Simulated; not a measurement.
# Static equation of state of random alloy of the zinc-blende GaAs-InAs line, x = 0.5 (64 atoms)

The cell holds 64 atoms: 16 Ga, 32 As and 16 In. Cell: a = 12.016 Å, b = 12.002 Å, c = 11.998 Å, α = 90.0°, β = 90.0°, γ = 90.0°. It derives from GaAs (zinc-blende GaAs-InAs) and InAs, repeated 2×2×2. The starting structure: Zinc-blende GaAs-InAs: 64 atoms, 16 of 32 Ga sites given to In at random, cell and internal coordinates interpolated linearly between the end members (Vegard's rule); not relaxed, displaced by a Gaussian of 0.02 Å. Lattice constants are starting values near those of PBE.

Calculated with an electronic-structure code: Kohn-Sham DFT, PBE, PAW (set soft_2), plane waves; cutoff 420 eV, Γ point, fermi-dirac smearing of 0.05 eV. Cell and atoms were relaxed first, to V0 = 27.035 Å³ an atom at a residual P0 = 0.001 GPa. The cell was then scaled evenly, and the atoms were relaxed at each volume.

| volume (Å³/atom) | pressure (GPa) |
| --- | --- |
| 24.332 | 6.019 |
| 25.413 | ? |
| 26.224 | 1.720 |
| 27.846 | -1.453 |
| 28.657 | -2.652 |

Task: Fit the third-order Birch–Murnaghan equation to the rows given and interpolate to the withheld row.

Worked fit:

Take the Eulerian strain f = ½[(V0/V)^(2/3) − 1] and the normalised pressure F = (P − P0) / [3f(1 + 2f)^(5/2)]. The third-order Birch–Murnaghan equation is then the line F = B0 + (3/2)B0(B′ − 4) f, so u = f and v = F.

```
      u = f  v = F (GPa)
  0.0363830      46.2594
  0.0102569      53.0898
-0.00975641      52.1844
 -0.0190506      51.1558
```

With n = 4: mean u = 0.00445821, mean v = 50.6724, Σ(u − ū)² = 0.0018075, Σ(u − ū)(v − v̄) = -0.15972. Slope b = -0.15972 / 0.0018075 = -88.365; intercept a = v̄ − b ū = 51.066.

So B0 = a = 51.1 GPa and B′ = 4 + 2b/(3a) = 2.85. At the withheld volume f = 0.02106, F = a + b f = 49.21 GPa, and P = P0 + 3f(1 + 2f)^(5/2) F.

Prediction at 25.413: 3.447 GPa. The run gave 3.576 GPa, so the fit is low by 0.13 GPa (3.6 % of the value).

B′ = 2.8 lies outside the range of 3 to 6 that is common for dense crystals. The series isn't one smooth equation of state: even a line fitted to all rows, the withheld one included, misses F by up to 5.0 %. B0 and B′ are then only the numbers of this fit, not moduli of the material. Among the rows given, the largest miss of the fit is at 24.332, by 0.21 GPa (2.4 % of the range of the table).

Limits: Static cells at zero temperature; the cell shape is held. The program notes that the SCF threshold of these relaxations is loose for the stress. Only the Γ point is sampled, in a cell whose shortest periodic width is 12 Å, which is coarse for a cell with partly filled levels.

Measured cost of this study's runs, whether or not they are used above (PBE, InGaAs2, 64 atoms, k-mesh 1×1×1, cutoff 420 eV), all on 4 threads of Arm Neoverse V1, shared host:

| run | runs | wall time |
| --- | --- | --- |
| SCF and DOS | 1 | 48 s |
| relaxation of atoms | 5 | 60 to 76 s each |

[Logs are printed without paths, hosts, clocks, repeated set-up lines and the standing remarks that a program may print on its own settings, such as how far it seeks lower states.]

[Hosts, paths, dates, database ids (printed as entryN), source tags and the programs' standing remarks are cut or masked in the printed files.]
